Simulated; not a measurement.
# SiC/Be2C/TaN: a contact from a semiconductor to a metal, part 2 of 5

Is SiC/Be2C/TaN a contact for electrons or for holes? The semiconductor is SiC zinc blende(111), undoped, with its far face capped by hydrogen, and the metal is TaN rock salt(111), with Be2C fluorite(111) between them (whole trilayers). After relaxation the nearest pair at the metal is Ta–Be at 2.67 Å, at a slant. The common net has a side of 3.097 Å, which strains the semiconductor by +0.0 %, the layer between by +1.1 % and the metal by -0.9 %, against typed lattice constants near PBE's. The first steps treat the bulk crystals alone.

PBE DFT, plane waves, PAW files (the session's first sound run).

So far. Step 2 (Layer spacing of the electrode, electrode SiC zinc …): Little changed from the start: no atom moved by 0.005 Å and no cell edge by 0.1 %.

## (3) The strained electrode, electrode TaN rock salt(111)

System of this step: TaN. The structure is trigonal, space group R-3m (No. 166). Conventional cell: a = 3.097 Å, b = 3.097 Å, c = 7.704 Å, α = 90.00°, β = 90.00°, γ = 120.00°. Ta has 6 N at 2.20 Å nearest. Nearest to N lie 6 Ta at 2.20 Å. Farther neighbours and most contacts between anions are not listed.

The electrode is held to the junction's net and relaxed along the normal; its spacing is used for the ideal lead layers.

File input.yaml:

```yaml
crystal:
  lattice:
    - [3.097, 0.0, 0.0]
    - [-1.5485, 2.6820806755, 0.0]
    - [0.0, 0.0, 7.7043809547]
  atoms:
    - { symbol: Ta, position: [0.0, 0.0, 0.0] }
    - { symbol: "N", position: [0.3333333333, 0.6666666667, 0.1666666667] }
    - { symbol: Ta, position: [0.6666666667, 0.3333333333, 0.3333333333] }
    - { symbol: "N", position: [0.0, 0.0, 0.5] }
    - { symbol: Ta, position: [0.3333333333, 0.6666666667, 0.6666666667] }
    - { symbol: "N", position: [0.6666666667, 0.3333333333, 0.8333333333] }
kpoints:
  mp_grid: { grid: [12, 12, 4] }
scf:
  occupations: { method: fermi_dirac, width: 0.1 }
  max_iter: 150
hamiltonian:
  xc: pbe
relax:
  f_tol: 0.01
  max_steps: 40
  cell: { fix: [a, b, angles] }
```

Command:

```bash
$ dft run input.yaml --threads 4 --pin off --max-ram 16384MiB --backend cpu --events-out ev --progress --plain --runs-dir out
```

Numbers of over 12 decimals in the logs are rounded to 6 here.

The program printed:

```text
[...]
Crystal: 6 atoms, lattice volume = 63.996 Å³
Basis set: ecut = 420 eV, 1225 PW (Γ), exchange–correlation on 48×48×108 points (8 copies of the dense FFT grid, shifted against one another)
Bands: 33, of which v1, the nominal top of the filled ones, is band 27 counted from 1 (26 counted from 0)
Symmetry: 36 space group operations
[...]
k-points: 69 of 576
[...]
SCF iter   1: F=—  HF=-30953.782559 eV  |F-HF|=—  |Δ(HF+E_count)|=         —  Δρ=1.88e-3  dr2=1.28e-3  ethr=1.77e-3  ⟨swp⟩=5.4  Hψ=20097  notcnv=0  defer=14
automatic band count: the SCF goes on with 39 bands, as 33 were too few: the levels above may hold too much charge
[...]
SCF iter   2: F=—  HF=-30953.782497 eV  |F-HF|=—  |Δ(HF+E_count)|=   6.17e-5  Δρ=9.86e-4  dr2=2.60e-4  ethr=2.36e-6  ⟨swp⟩=2.0  Hψ=5083  notcnv=0  defer=14
[...]
SCF iter   6: F=-30953.782885 eV  HF=-30953.782885 eV  |F-HF|=6.55e-11  |Δ(HF+E_count)|=   8.76e-9  Δρ=1.17e-6  dr2=4.10e-10  ethr=2.31e-11  ⟨swp⟩=2.0  Hψ=7812  notcnv=0
SCF 1 converged in 6 iterations: F = -30953.782885 eV  dr2 = 4.10e-10
[...]
relax step   1: F+E_penalty+E_count = -30953.78288458 eV  Δ(F+E_penalty+E_count) = +0.000e0 eV  max|allowed force component| = 9.557e-27 eV/Å  Δτ_max = 0.0000 Å  P = +3.467 GPa  Ω = 63.996 Å³  fix = [a, b, alpha, beta, gamma]  reactions: a +4.412, b +4.412 GPa  (6 SCF iters, dr2 threshold 1.00e-7 eV, accepted)
Crystal: 6 atoms, lattice volume = 64.304 Å³
Basis set: ecut = 420 eV, 1249 PW (Γ), exchange–correlation on 48×48×108 points (8 copies of the dense FFT grid, shifted against one another)
Bands: 39, of which v1, the nominal top of the filled ones, is band 27 counted from 1 (26 counted from 0)
[...]
SCF iter   6: F=-30953.783005 eV  HF=-30953.783005 eV  |F-HF|=2.55e-11  |Δ(HF+E_count)|=  3.86e-10  Δρ=3.17e-7  dr2=4.88e-11  ethr=9.68e-12  ⟨swp⟩=1.2  Hψ=6852  notcnv=0
SCF 2 converged in 6 iterations: F = -30953.783005 eV  dr2 = 4.88e-11
relax step   2: F+E_penalty+E_count = -30953.78300491 eV  Δ(F+E_penalty+E_count) = -1.203e-4 eV  max|allowed force component| = 5.550e-26 eV/Å  Δτ_max = 0.0000 Å  P = +1.822 GPa  Ω = 64.304 Å³  energy of the carried Pulay correction = -9.626e-4 eV  fix = [a, b, alpha, beta, gamma]  reactions: a +2.953, b +2.953 GPa  (6 SCF iters, dr2 threshold 6.00e-7 eV, accepted)
Crystal: 6 atoms, lattice volume = 64.237 Å³
[...]
SCF iter   6: F=-30953.783308 eV  HF=-30953.783308 eV  |F-HF|=7.28e-12  |Δ(HF+E_count)|=  1.46e-11  Δρ=6.49e-8  dr2=1.71e-12  ethr=1.00e-12  ⟨swp⟩=1.0  Hψ=5909  notcnv=0
SCF 3 converged in 6 iterations: F = -30953.783308 eV  dr2 = 1.71e-12
relax step   3: F+E_penalty+E_count = -30953.78330826 eV  Δ(F+E_penalty+E_count) = -3.034e-4 eV  max|allowed force component| = 6.809e-27 eV/Å  Δτ_max = 0.0000 Å  P = +2.177 GPa  Ω = 64.237 Å³  energy of the carried Pulay correction = -7.531e-4 eV  fix = [a, b, alpha, beta, gamma]  reactions: a +3.269, b +3.269 GPa  (6 SCF iters, dr2 threshold 4.84e-7 eV, accepted)
[...]
SCF iter   8: F=-30953.784062 eV  HF=-30953.784062 eV  |F-HF|=7.28e-12  |Δ(HF+E_count)|=  3.64e-12  Δρ=2.20e-10  dr2=1.67e-17  ethr=1.00e-12  ⟨swp⟩=1.2  Hψ=5675  notcnv=0
SCF 4 converged in 8 iterations: F = -30953.784062 eV  dr2 = 1.67e-17
relax step   4: F+E_penalty+E_count = -30953.78406187 eV  Δ(F+E_penalty+E_count) = -7.536e-4 eV  max|allowed force component| = 5.958e-28 eV/Å  Δτ_max = 0.0000 Å  P = +2.196 GPa  Ω = 64.237 Å³  fix = [a, b, alpha, beta, gamma]  reactions: a +3.280, b +3.280 GPa  stress off target by 2.81e-2 GPa on what of the cell is left free  SCF on the basis re-selected at this cell (its energy is not comparable with the rows above)  (8 SCF iters)
basis re-selected at this cell: Δ(F+E_penalty+E_count) = -7.536e-4 eV, ΔP = +0.019 GPa vs the last step (what re-selecting the basis moved, of the pressure what is left beyond the Pulay correction that the steps carried, after the strain that the cell walked since its last selection, with what the two solves' SCF thresholds leave and, on support functions, any second-order correction that the steps lacked; it is no m [...]
SCF converged after 8 iterations
Free energy (F): -30953.784062 eV
[...]
Internal energy: -30953.700516 eV  (E = F + TS)
E sigma→0 (E₀):  -30953.742289 eV
Entropy (-TS):   -0.083546 eV (-13.924 meV/atom)
Fermi energy:    21.525876 eV
[...]
--- Stress (GPa, compression-positive) ---
        3.279870       0.000000       0.000000
        0.000000       3.279870       0.000000
        0.000000       0.000000       0.028076
  P = ⅓ Tr σ = 2.1959 GPa (21.959 kbar)
--- Relaxed structure (3 steps of the walk, 3 accepted, 1 SCFs on fresh bases) ---
[...]
cell:  # Å, volume = 64.2370 Å³
    - [3.097000, 0, 0]
    - [-1.548500, 2.682081, 0]
    - [0, 0, 7.733429]
  atoms:
    - { symbol: Ta, position: [0, 0, 0] }
    - { symbol: N, position: [0.333333, 0.666667, 0.166667] }
    - { symbol: Ta, position: [0.666667, 0.333333, 0.333333] }
    - { symbol: N, position: [0, 0, 0.500000] }
    - { symbol: Ta, position: [0.333333, 0.666667, 0.666667] }
    - { symbol: N, position: [0.666667, 0.333333, 0.833333] }
```

Elapsed: 6.8 s, on 4 threads of Arm Neoverse V2, shared host; peak memory 0.45 GiB; 26 s of CPU time.

The steps of the relaxation:

```tsv
step	energy less that of the first step (eV)	largest force component (eV/Å)	pressure (GPa)	volume (Å³)
1	0.0000	0.0000	3.47	64.00
2	-0.0001	0.0000	1.82	64.30
3	-0.0004	0.0000	2.18	64.24
4*	-0.0012	0.0000	2.20	64.24
```

Relaxation steps marked * repeat the geometry before them on a plane-wave basis chosen anew for their cell, so energy and pressure can jump there.

The run keeps the 36 symmetry operations that it works with, so distortions that break them were not tested.

```tsv
conventional cell, symmetrised	before	after	change
a (Å)	3.097	3.097	-0.0 %
b (Å)	3.097	3.097	-0.0 %
c (Å)	7.704	7.733	+0.4 %
volume (Å³/atom)	10.67	10.71	+0.4 %
```

The relaxed structure:

```cif
data_structure
_symmetry_space_group_name_H-M 'P 1'
_symmetry_Int_Tables_number 1
_cell_length_a 3.0970
_cell_length_b 3.0970
_cell_length_c 7.7334
_cell_angle_alpha 90.000
_cell_angle_beta 90.000
_cell_angle_gamma 120.000
_cell_volume 64.24
loop_
_atom_site_label
_atom_site_type_symbol
_atom_site_fract_x
_atom_site_fract_y
_atom_site_fract_z
_atom_site_occupancy
Ta1 Ta 0.00000 0.00000 0.00000 1
N2 N 0.33333 0.66667 0.16667 1
Ta3 Ta 0.66667 0.33333 0.33333 1
N4 N 0.00000 0.00000 0.50000 1
Ta5 Ta 0.33333 0.66667 0.66667 1
N6 N 0.66667 0.33333 0.83333 1
```

Numbers from this step:

| Quantity | Value |
| --- | --- |
| free energy | -30953.7841 eV |
| Fermi energy | 21.53 eV |
| pressure | 2.196 GPa |

The cell grew by 0.4 % in volume.

## (4) Relaxing the interfaces

System of this step: SiC/Be2C/TaN. The cell holds 21 atoms: 6 C, 3 Si, 6 Be, 3 Ta, 2 N and 1 H. Its edges and angles: a = 3.097 Å, b = 3.097 Å, c = 36.201 Å, α = 90.0°, β = 90.0°, γ = 120.0°. Vacuum lies along c.

The bonds at the contact set its dipole, and with it the barrier heights, so the interface is relaxed first in a short slab. The dipole correction removes the field between the unlike outer faces.

File input.yaml:

```yaml
crystal:
  lattice:
    - [3.097, 0.0, 0.0]
    - [-1.5485, 2.6820806755, 0.0]
    - [0.0, 0.0, 36.201070414]
  atoms:
    - { symbol: C, position: [0.0, 0.0, 0.2209879406] }
    - { symbol: Si, position: [0.33333333, 0.66666667, 0.2384519765] }
    - { symbol: C, position: [0.33333333, 0.66666667, 0.2908440841] }
    - { symbol: Si, position: [0.66666667, 0.33333333, 0.3083081199] }
    - { symbol: C, position: [0.66666667, 0.33333333, 0.3607002275] }
    - { symbol: Si, position: [0.0, 0.0, 0.3781642633] }
    - { symbol: Be, position: [0.33333333, 0.66666667, 0.4096267261] }
    - { symbol: C, position: [0.66666667, 0.33333333, 0.4267518578] }
    - { symbol: Be, position: [0.0, 0.0, 0.4438769895] }
    - { symbol: Be, position: [0.66666667, 0.33333333, 0.4781272529] }
    - { symbol: C, position: [0.0, 0.0, 0.4952523846] }
    - { symbol: Be, position: [0.33333333, 0.66666667, 0.5123775163] }
    - { symbol: Be, position: [0.0, 0.0, 0.5466277797] }
    - { symbol: C, position: [0.33333333, 0.66666667, 0.5637529114] }
    - { symbol: Be, position: [0.66666667, 0.33333333, 0.5808780431] }
    - { symbol: Ta, position: [0.0, 0.0, 0.6371307859] }
    - { symbol: "N", position: [0.33333333, 0.66666667, 0.6726011043] }
    - { symbol: Ta, position: [0.66666667, 0.33333333, 0.7080714226] }
    - { symbol: "N", position: [0.0, 0.0, 0.743541741] }
    - { symbol: Ta, position: [0.33333333, 0.66666667, 0.7790120594] }
    - { symbol: H, position: [0.0, 0.0, 0.1906020988] }
kpoints:
  mp_grid: { grid: [8, 8, 1] }
scf:
  occupations: { method: fermi_dirac, width: 0.1 }
  max_iter: 150
hamiltonian:
  xc: pbe
efield:
  axis: 3
  dipole_correction: true
relax:
  f_tol: 0.04
  max_steps: 60
output:
  forces: true
```

The program printed:

```text
[...]
Crystal: 21 atoms, lattice volume = 300.701 Å³
Basis set: ecut = 420 eV, 5833 PW (Γ), exchange–correlation on 48×48×486 points (8 copies of the dense FFT grid, shifted against one another)
Bands: 70, of which v1, the nominal top of the filled ones, is band 49 counted from 1 (48 counted from 0)
Symmetry: 6 space group operations
[...]
k-points: 10 of 64 (time reversal used)
[...]
SCF iter   1: F=—  HF=-34549.265527 eV  |F-HF|=—  |Δ(HF+E_count)|=         —  Δρ=7.71e-3  dr2=1.51e0  ethr=1.77e-3  p=-0.143 e·Å  D=-8.62e-2 V/Å  ΔV_dip=3.12 eV  dr2_dipole=3.44e-3  V_vac-E_F(+/−)=5.23/2.12 eV  ⟨swp⟩=10.7  Hψ=4365  notcnv=0  defer=25
efield: sawtooth ramp at fractional position 0.9348 (placed from the atoms, in the widest stretch of the axis that holds none; the zero of the levels goes with the place), width 0.1000; the density the first Hamiltonian is built on has a dipole p = -0.143 e·Å; the dipole correction subtracts the counter field D = -8.62e-2 V/Å, which shifts the + side's vacuum level by +3.12 eV against the − side's; the planar-averaged density in the ramp window peaks in size at 8.8e-5 e/Å³
[...]
SCF iter   2: F=—  HF=-34549.481627 eV  |F-HF|=—  |Δ(HF+E_count)|=   2.16e-1  Δρ=1.20e-2  dr2=6.95e0  ethr=1.54e-3  p=0.037 e·Å  D=2.25e-2 V/Å  ΔV_dip=-0.81 eV  dr2_dipole=5.86e0  V_vac-E_F(+/−)=4.90/5.71 eV  ⟨swp⟩=4.6  Hψ=1267  notcnv=0  defer=44  recentre
[...]
SCF iter  10: F=-34549.111744 eV  HF=-34549.111746 eV  |F-HF|=2.06e-6  |Δ(HF+E_count)|=   6.99e-8  Δρ=2.21e-5  dr2=2.31e-6  ethr=4.08e-8  p=-0.075 e·Å  D=-4.53e-2 V/Å  ΔV_dip=1.64 eV  dr2_dipole=8.56e-7  V_vac-E_F(+/−)=4.95/3.31 eV  ⟨swp⟩=5.0  Hψ=2306  notcnv=0
WARN: efield: at this solve's end the planar-averaged density reaches 2.58e-5 e/Å³ inside the ramp window [0.9072, 0.0624] (bound 1e-5 e/Å³); by the running means of the window's planes the mean density over a ramp is at most 2.49e-5 e/Å³, which is held to the bound (the quickstart, § The vacuum guard, A window that rings); the window's nearer edge stands 4.64 Å from this solve's nearest atom along the axis. Its work [...]
SCF 1 converged in 10 iterations: F = -34549.111744 eV  dr2 = 2.31e-6
[...]
relax step   1: F+E_penalty+E_count = -34549.11174383 eV  Δ(F+E_penalty+E_count) = +0.000e0 eV  max|allowed force component| = 4.399e0 eV/Å  Δτ_max = 0.0000 Å  (10 SCF iters, dr2 threshold 4.00e-5 eV, accepted)
[...]
SCF iter   1: F=—  HF=-34551.315802 eV  |F-HF|=—  |Δ(HF+E_count)|=         —  Δρ=1.60e-2  dr2=1.61e0  ethr=1.62e-3  p=-0.075 e·Å  D=-4.53e-2 V/Å  ΔV_dip=1.64 eV  dr2_dipole=5.65e-1  V_vac-E_F(+/−)=5.08/3.43 eV  ⟨swp⟩=1.0  Hψ=3274  notcnv=0  defer=39
efield: sawtooth ramp at fractional position 0.9348 (handed on by an earlier solve), width 0.1000; the density the first Hamiltonian is built on has a dipole p = -0.075 e·Å; the dipole correction subtracts the counter field D = -4.53e-2 V/Å, which shifts the + side's vacuum level by +1.64 eV against the − side's; the planar-averaged density in the ramp window peaks in size at 1.8e-5 e/Å³
[...]
SCF iter   2: F=—  HF=-34551.109828 eV  |F-HF|=—  |Δ(HF+E_count)|=   2.06e-1  Δρ=7.25e-3  dr2=6.04e-1  ethr=1.62e-3  p=-0.066 e·Å  D=-4.00e-2 V/Å  ΔV_dip=1.45 eV  dr2_dipole=1.60e-1  V_vac-E_F(+/−)=4.94/3.50 eV  ⟨swp⟩=3.2  Hψ=1172  notcnv=0  defer=39
[...]
SCF iter   7: F=-34551.034260 eV  HF=-34551.034303 eV  |F-HF|=4.23e-5  |Δ(HF+E_count)|=   1.26e-5  Δρ=7.36e-5  dr2=4.31e-5  ethr=1.02e-7  p=-0.081 e·Å  D=-4.87e-2 V/Å  ΔV_dip=1.76 eV  dr2_dipole=6.07e-6  V_vac-E_F(+/−)=4.94/3.18 eV  ⟨swp⟩=4.0  Hψ=2724  notcnv=0
[...]
SCF 2 converged in 7 iterations: F = -34551.034260 eV  dr2 = 4.31e-5
relax step   2: F+E_penalty+E_count = -34551.03426047 eV  Δ(F+E_penalty+E_count) = -1.923e0 eV  max|allowed force component| = 3.512e0 eV/Å  Δτ_max = 0.1989 Å  (7 SCF iters, dr2 threshold 1.00e-4 eV, accepted)
[...]
SCF iter   7: F=-34552.091860 eV  HF=-34552.091906 eV  |F-HF|=4.64e-5  |Δ(HF+E_count)|=   1.29e-7  Δρ=6.44e-5  dr2=4.34e-5  ethr=1.02e-7  p=-0.080 e·Å  D=-4.80e-2 V/Å  ΔV_dip=1.74 eV  dr2_dipole=7.84e-6  V_vac-E_F(+/−)=4.95/3.21 eV  ⟨swp⟩=4.0  Hψ=2636  notcnv=0
[...]
SCF 3 converged in 7 iterations: F = -34552.091860 eV  dr2 = 4.34e-5
relax step   3: F+E_penalty+E_count = -34552.09185956 eV  Δ(F+E_penalty+E_count) = -1.058e0 eV  max|allowed force component| = 1.556e0 eV/Å  Δτ_max = 0.1945 Å  (7 SCF iters, dr2 threshold 1.00e-4 eV, accepted)
[...]
relax step   4: F+E_penalty+E_count = -34552.50446253 eV  Δ(F+E_penalty+E_count) = -4.126e-1 eV  max|allowed force component| = 7.502e-1 eV/Å  Δτ_max = 0.1945 Å  (7 SCF iters, dr2 threshold 1.00e-4 eV, accepted)
[...]
relax step   5: F+E_penalty+E_count = -34552.66538612 eV  Δ(F+E_penalty+E_count) = -1.609e-1 eV  max|allowed force component| = 2.609e-1 eV/Å  Δτ_max = 0.2000 Å  (7 SCF iters, dr2 threshold 1.00e-4 eV, accepted)
[...]
relax step   6: F+E_penalty+E_count = -34552.69165693 eV  Δ(F+E_penalty+E_count) = -2.627e-2 eV  max|allowed force component| = 4.770e-1 eV/Å  Δτ_max = 0.1327 Å  (7 SCF iters, dr2 threshold 8.23e-6 eV, accepted)
[...]
relax step   7: F+E_penalty+E_count = -34552.70831722 eV  Δ(F+E_penalty+E_count) = -1.666e-2 eV  max|allowed force component| = 6.231e-2 eV/Å  Δτ_max = 0.0480 Å  (6 SCF iters, dr2 threshold 2.75e-5 eV, accepted)
SCF iter   1: F=—  HF=-34552.708581 eV  |F-HF|=—  |Δ(HF+E_count)|=         —  Δρ=8.77e-4  dr2=1.02e-2  ethr=6.89e-5  p=-0.089 e·Å  D=-5.38e-2 V/Å  ΔV_dip=1.95 eV  dr2_dipole=5.74e-3  V_vac-E_F(+/−)=4.95/3.00 eV  ⟨swp⟩=2.4  Hψ=1362  notcnv=0  defer=57
[...]
SCF iter   7: F=-34552.708626 eV  HF=-34552.708626 eV  |F-HF|=3.66e-8  |Δ(HF+E_count)|=   1.25e-7  Δρ=3.05e-6  dr2=6.66e-8  ethr=1.02e-10  p=-0.090 e·Å  D=-5.41e-2 V/Å  ΔV_dip=1.96 eV  dr2_dipole=4.72e-9  V_vac-E_F(+/−)=4.95/2.99 eV  ⟨swp⟩=5.7  Hψ=2587  notcnv=0
[...]
SCF 8 converged in 7 iterations: F = -34552.708626 eV  dr2 = 6.66e-8
relax step   8: F+E_penalty+E_count = -34552.70862568 eV  Δ(F+E_penalty+E_count) = -3.085e-4 eV  max|allowed force component| = 9.815e-3 eV/Å  Δτ_max = 0.0107 Å  (7 SCF iters, accepted)
SCF converged after 7 iterations
Free energy (F): -34552.708626 eV
[...]
Internal energy: -34552.573672 eV  (E = F + TS)
E sigma→0 (E₀):  -34552.641149 eV
Entropy (-TS):   -0.134954 eV (-6.426 meV/atom)
Fermi energy:    6.952891 eV
Dipole field:    D = -0.054137 V/Å  (p = -0.089964 e·Å, saw-weighted, corrected)
Work function:   Φ+ = 4.9473 eV   Φ− = 2.9880 eV
Levels:          The Fermi level and band energies are counted from a zero that moves with the ramp; work functions are not
Vacuum region:   at the solve's end the planar-averaged density reaches 4.72e-5 e/Å³ inside the ramp window [0.9072, 0.0624] (bound 1e-5 e/Å³)
[...]
--- Forces (eV/Å), atoms counted from 1 ---
  atom   1  C     -0.00000000     0.00000000     0.00011549
  atom   2  Si     0.00000000    -0.00000000    -0.00101408
  atom   3  C     -0.00000000     0.00000000    -0.00085530
  atom   4  Si     0.00000000    -0.00000000    -0.00575790
  atom   5  C     -0.00000000     0.00000000     0.00610234
  atom   6  Si     0.00000000    -0.00000000    -0.00200352
  atom   7  Be    -0.00000000     0.00000000     0.00374704
  atom   8  C      0.00000000    -0.00000000    -0.00535960
  atom   9  Be     0.00000000    -0.00000000    -0.00151653
  atom  10  Be    -0.00000000     0.00000000     0.00255496
  atom  11  C      0.00000000    -0.00000000     0.00377640
  atom  12  Be     0.00000000    -0.00000000     0.00452636
  atom  13  Be    -0.00000000     0.00000000    -0.00491489
  atom  14  C      0.00000000    -0.00000000     0.00004269
  atom  15  Be     0.00000000    -0.00000000     0.00397705
  atom  16  Ta    -0.00000000     0.00000000    -0.00981952
  atom  17  N     -0.00000000     0.00000000    -0.00657466
  atom  18  Ta     0.00000000    -0.00000000     0.00847525
  atom  19  N     -0.00000000     0.00000000    -0.00033375
  atom  20  Ta     0.00000000    -0.00000000     0.00483510
  atom  21  H      0.00000000    -0.00000000    -0.00009681
  max |Σ_I F_I| component: 9.39e-5 eV/Å
--- Relaxed structure (8 steps of the walk, 8 accepted, 0 SCFs on fresh bases) ---
  F+E_penalty+E_count = -34552.70862568 eV   max|allowed force component| = 9.815e-3 eV/Å
  atoms:
    - { symbol: C, position: [-3.172065784274026e-17, 2.6098212810573857e-17, 0.201145] }
    - { symbol: Si, position: [0.333333, 0.666667, 0.217617] }
    - { symbol: C, position: [0.333333, 0.666667, 0.270027] }
    - { symbol: Si, position: [0.666667, 0.333333, 0.287458] }
    - { symbol: C, position: [0.666667, 0.333333, 0.340044] }
    - { symbol: Si, position: [-3.172065784274026e-17, 2.6098212810573854e-17, 0.356995] }
    - { symbol: Be, position: [0.333333, 0.666667, 0.421317] }
    - { symbol: C, position: [0.666667, 0.333333, 0.437872] }
    - { symbol: Be, position: [-3.172065784274027e-17, 2.6098212810573848e-17, 0.452857] }
    - { symbol: Be, position: [0.666667, 0.333333, 0.489299] }
    - { symbol: C, position: [-3.1720657842740273e-17, 2.6098212810573835e-17, 0.507249] }
    - { symbol: Be, position: [0.333333, 0.666667, 0.522794] }
    - { symbol: Be, position: [-3.172065784274026e-17, 2.6098212810573826e-17, 0.559154] }
    - { symbol: C, position: [0.333333, 0.666667, 0.576197] }
    - { symbol: Be, position: [0.666667, 0.333333, 0.592225] }
    - { symbol: Ta, position: [-3.172065784274046e-17, 2.609821281057339e-17, 0.646884] }
    - { symbol: N, position: [0.333333, 0.666667, 0.681497] }
    - { symbol: Ta, position: [0.666667, 0.333333, 0.716340] }
    - { symbol: N, position: [-3.172065784274031e-17, 2.6098212810573614e-17, 0.752005] }
    - { symbol: Ta, position: [0.333333, 0.666667, 0.786116] }
    - { symbol: H, position: [-3.172065784274026e-17, 2.6098212810573854e-17, 0.170598] }
```

The job ended after 38 s (4 threads; peak memory 0.86 GiB).

Relaxation path:

```tsv
step	energy less that of the first step (eV)	largest force component (eV/Å)
1	0.0000	4.3986
2	-1.9225	3.5115
3	-2.9801	1.5556
4	-3.3927	0.7502
5	-3.5536	0.2609
6	-3.5799	0.4770
7	-3.5966	0.0623
8	-3.5969	0.0098
```

Forces are held to the 6 operations that the run works with; a distortion that breaks them can't arise in this run.

The atoms that moved most (Å):

```tsv
atom	dx	dy	dz	length
Si6	0.000	0.000	-0.766	0.766
Si4	0.000	0.000	-0.755	0.755
Si2	0.000	0.000	-0.754	0.754
C3	0.000	0.000	-0.754	0.754
C5	0.000	0.000	-0.748	0.748
H21	0.000	0.000	-0.724	0.724
C1	0.000	0.000	-0.718	0.718
Be13	0.000	0.000	0.453	0.453
```

Numbers from this step:

| Quantity | Value |
| --- | --- |
| free energy | -34552.7086 eV |
| Fermi energy | 6.953 eV |

The largest force component on a free atom ends at 0.0098 eV/Å. At one or more of this run's solves the program warned of density in the dipole ramp over its bound, where dipole, forces and levels can be off.

(Continued in part 3 of 5.)

[Logs are printed without paths, hosts, clocks, repeated set-up lines and the standing remarks that a program may print on its own settings, such as how far it seeks lower states.]

[Hosts, paths, dates, database ids (printed as entryN), source tags and the programs' standing remarks are cut or masked in the printed files.]
